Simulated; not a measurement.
# MgBrF (1T monolayer (Janus)): a many-body input that goes wrong, and its mend

Aim: the G0W0 gap of MgBrF (1T monolayer (Janus)). The first input has a fault.

Calculated with an electronic-structure code; G0W0 on LDA, plane waves, PAW.

### 1. Starting point

The cell holds 3 atoms: 1 Mg, 1 F and 1 Br. Its edges and angles: a = 3.414 Å, b = 3.414 Å, c = 28.000 Å, α = 90.0°, β = 90.0°, γ = 120.0°. Vacuum lies along c.

The structure was relaxed with LDA. The runs that relaxed it are not among those shown. The default PAW set here is soft_2. Its files were made with PBE. The Coulomb interaction is cut off across the vacuum.

### 2. First try

input.yaml reads:

```yaml
crystal:
  lattice:
    - [3.4137877791, 0.0, 0.0]
    - [-1.7068938896, 2.9564269398, 0.0]
    - [0.0, 0.0, 28.0]
  atoms:
    - { symbol: Mg, position: [0.0, 0.0, 0.5146408325] }
    - { symbol: F, position: [0.3333333333, 0.6666666667, 0.5432973803] }
    - { symbol: Br, position: [0.6666666667, 0.3333333333, 0.4567026197] }
  periodic: [true, true, false]
kpoints:
  mp_grid: { grid: [6, 6, 1] }
hamiltonian:
  xc: lda
scf:
  occupations: { method: fixed }
gw:
  n_empty_bands: 298
  ecut_chi: 60
  qp_bands: [v2, c2]
  qp_kpoints: [[0.137, 0.291, 0]]
  screening: { model: contour_deformation }
```

On the command line:

```console
$ dft run input.yaml --threads 4 --pin off --max-ram 13824MiB --backend cpu --events-out ev --progress --plain --runs-dir out
```

Numbers of over 12 decimals in the logs are rounded to 6 here.

The log of the run:

```text
Error: invalid value for `gw.qp_kpoints`: the listed point [0.137, 0.291, 0.0] is no point of the k-mesh [6, 6, 1] (kpoints.mp_grid); the nearest is [0.166667, 0.333333, 0.0]
```

Run time: 0.1 s. Hardware: 4 threads of Arm Neoverse V1, shared host; peak memory 0.099 GiB.

**Diagnosis.**

The run ended with an error.

The fault: point off the mesh. Quasiparticle levels are computed on points of the mesh alone.

### 3. A better input

G0W0 replaces the xc potential by the self-energy, built once from these orbitals. Only a window of levels is corrected, while the sums run over the empty bands that the input names.

input.yaml: that of step 2 with these lines changed.

```diff
@@ -16,7 +16,8 @@
   occupations: { method: fixed }
+  convergence: { dr2_threshold: 1.0e-10 }
 gw:
-  n_empty_bands: 298
-  ecut_chi: 60
+  n_empty_bands: 375
+  ecut_chi: 70.0
   qp_bands: [v2, c2]
-  qp_kpoints: [[0.137, 0.291, 0]]
+  qp_kpoints: band_edges
   screening: { model: contour_deformation }
```

The log of the run:

```text
[...]
Crystal: 3 atoms, lattice volume = 282.593 Å³
Basis set: ecut = 420 eV, 5517 PW (Γ)
Bands: 16, of which v1, the nominal top of the filled ones, is band 12 counted from 1 (11 counted from 0)
Symmetry: 6 space group operations
[...]
k-points: 7 of 36 (time reversal used)
[...]
SCF iter   1: F=—  HF=-5393.282384 eV  |F-HF|=—  |Δ(HF+E_count)|=         —  Δρ=4.78e-3  dr2=5.69e-2  ethr=1.77e-3  ⟨swp⟩=7.1  Hψ=696  notcnv=0  defer=14
[...]
SCF iter  10: F=-5393.262800 eV  HF=-5393.262800 eV  |F-HF|=5.46e-12  |Δ(HF+E_count)|=  1.82e-12  Δρ=2.31e-8  dr2=1.28e-12  ethr=1.00e-12  ⟨swp⟩=14.9  Hψ=707  notcnv=0
SCF 1 converged in 10 iterations: F = -5393.262800 eV  dr2 = 1.28e-12
[...]
NSCF: frozen V_eff on 7 k-points
G₀W₀ screening: q 1/7
[... further progress lines ...]
SCF converged after 10 iterations
Free energy (F): -5393.262800 eV
[...]
0    11     -5.7323   -20.6420     1.7443   -17.4497  0.8258    -7.2042    -7.1803  root
     0    12     -5.7323   -20.6420     1.7443   -17.4497  0.8258    -7.2042    -7.1803  root
     0    13     -3.2174    -5.2326    -2.4043    -9.2778  0.8819    -1.5510    -1.5766  root
     0    14     -0.7779    -0.9543    -0.6842    -1.9757  0.9567    -0.4405    -0.4408  root
     1    11     -7.1387   -19.7515     1.9778   -16.2062  0.8154    -8.7423    -8.7062  root
     1    12     -6.0262   -20.4592     1.8017   -17.1725  0.8238    -7.5376    -7.5113  root
     1    13     -2.5925    -5.4862    -2.3753    -9.5447  0.8795    -0.8791    -0.9095  root
     1    14     -0.2905    -0.9618    -0.7011    -2.0124  0.9551     0.0591     0.0590  root
[...]
5    11     -7.7477   -20.2565     2.1693   -16.3874  0.8148    -9.4916    -9.4475  root
     5    12     -7.5464   -19.8325     2.1770   -16.0153  0.8111    -9.2325    -9.1866  root
     5    13     -0.1599    -6.5765    -2.8527   -11.4080  0.8605     1.8753     1.8188  root
     5    14      0.9674    -5.4030    -2.8176   -10.0016  0.8610     2.7884     2.7485  root
[key lines of the parts left out:]
Fermi energy:    -5.732340 eV
```

Run time: 2.2 min. Hardware: 4 threads; peak memory 3.1 GiB.

Numbers from this step:

| Property | Result |
| --- | --- |
| bands summed | 387 |
| plane waves in the screening matrix | 381 |
| q-points in the mesh | 36 |
| G0W0 gap on the mesh | 5.604 eV |
| k of the valence top | 0, 0, 0 |
| k of the conduction bottom | 0, 0, 0 |
| starting gap on the mesh | 2.515 eV |
| Z at the valence top | 0.8258 |
| Z at the conduction bottom | 0.8819 |
| least direct G0W0 gap on the computed points | 5.604 eV |

The gap on the mesh goes from 2.51 eV to 5.60 eV, a correction of +3.09 eV. Between the two edge states, bare exchange in place of the xc potential would open the gap by 7.24 eV, and correlation takes back 4.15 eV.

### 4. Outcome

```
first try  : refused after 0.1 s
better run : G0W0 gap on the mesh 5.60 eV (6×6×1 mesh, 375 empty bands, screening to 70 eV)
```

**Reading.** The second run differs in: empty bands, screening cutoff (eV) and points asked. Bands and cutoff are finite, so the gap is not at the basis limit. The miss can reach some tenths of an eV and take either sign; the mesh is an error of its own. The mesh in the plane is coarse for a sheet; gap and any exciton binding can still move on denser ones. The many-body steps are scalar-relativistic: spin-orbit coupling is not in them.

[Paths, hosts, dates, memory and timing lines, banners, echoed tables and standing remarks are left out of the program output.]

[Logs are printed without paths, hosts, clocks, repeated set-up lines and the standing remarks that a program may print on its own settings, such as how far it seeks lower states.]

[Runs of the session that timed out or met a known fault of the program may be left out.]

[Cells called generated may have been cut or substituted from an entry of the Crystallography Open Database or the Materials Project.]

[Hosts, paths, dates, database ids (printed as entryN), source tags and the programs' standing remarks are cut or masked in the printed files.]
